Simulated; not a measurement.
Records of electronic-structure calculations.

```xyz
16
Lattice="7.000 0.000 0.000 0.000 6.062 0.000 0.000 0.000 26.802" Properties=species:S:1:pos:R:3 subject="Simulated STM of Pb(111)-c(4x2)-Ce surface alloy" method="plane-wave DFT, LDA, built-in PAW; Tersoff-Hamann images (and 1 further level or step)" program="unnamed code" settings_of_one_run="cutoff 420 eV, 10×10×1 k-mesh, Fermi-Dirac occupations, smearing width 0.05 eV, surface Pb(111)-c(4x2)-Ce surface alloy, biases (-0.2, -0.7, -1.5, 0.2, 0.7, 1.5) V, heights (2.5, 4) Å, PAW set soft 2" cost="4 runs, 14 min in all on 4 threads of AMD EPYC 7B13 (Zen 3), shared host (the runs of this entry)" notes="This run has no spin polarisation, although Ce can carry a moment. The program’s warnings: k point list ram cut, published levels not confirmed and xc potential rough in thin density. The in-plane cell was held at the value typed in, not relaxed. The main runs have no spin polarisation; a magnetic state could lie lower and would change these results. Spin-orbit coupling is left out, which matters for the bands of elements this heavy." work_function="3.72 eV" filled_states_sample_bias_minus_0p2_v_setpoint_the_mean_density_at_2p5_a="corrugation 0.50 Å, highest over Pb" filled_states_sample_bias_minus_0p2_v_setpoint_the_mean_density_at_4_a="corrugation 0.39 Å, highest 1.8 Å off the nearest upper atom (Pb)" filled_states_sample_bias_minus_0p7_v_setpoint_the_mean_density_at_2p5_a="corrugation 0.57 Å, highest over Pb" filled_states_sample_bias_minus_0p7_v_setpoint_the_mean_density_at_4_a="corrugation 0.33 Å, highest over Pb" filled_states_sample_bias_minus_1p5_v_setpoint_the_mean_density_at_2p5_a="corrugation 0.71 Å, highest over Pb" filled_states_sample_bias_minus_1p5_v_setpoint_the_mean_density_at_4_a="corrugation 0.39 Å, highest over Pb" empty_states_sample_bias_plus_0p2_v_setpoint_the_mean_density_at_2p5_a="corrugation 0.72 Å, highest over Ce" empty_states_sample_bias_plus_0p2_v_setpoint_the_mean_density_at_4_a="corrugation 0.50 Å, highest 1.9 Å off the nearest upper atom (Pb)" empty_states_sample_bias_plus_0p7_v_setpoint_the_mean_density_at_2p5_a="corrugation 1.0 Å, highest over Ce" empty_states_sample_bias_plus_0p7_v_setpoint_the_mean_density_at_4_a="corrugation 0.70 Å, highest over Ce" empty_states_sample_bias_plus_1p5_v_setpoint_the_mean_density_at_2p5_a="corrugation 0.99 Å, highest over Ce" empty_states_sample_bias_plus_1p5_v_setpoint_the_mean_density_at_4_a="corrugation 0.58 Å, highest over Ce"
Pb    0.000    0.000    8.500
Pb    1.750    3.031    8.500
Pb    3.500    0.000    8.500
Pb    5.250    3.031    8.500
Pb    0.000    4.042   11.358
Pb    1.750    1.010   11.358
Pb    3.500    4.042   11.358
Pb    5.250    1.010   11.358
Pb    0.048    1.969   14.137
Pb    1.750    5.017   14.296
Pb    3.452    1.969   14.137
Pb    5.250    5.166   14.170
Pb   -0.049   -0.005   16.902
Pb    1.750    3.059   16.924
Pb    3.549   -0.005   16.902
Ce    5.250    3.027   16.677
```

[Logs are printed without paths, hosts, clocks, repeated set-up lines and the standing remarks that a program may print on its own settings, such as how far it seeks lower states.]

[Hosts, paths, dates, database ids (printed as entryN), source tags and the programs' standing remarks are cut or masked in the printed files.]
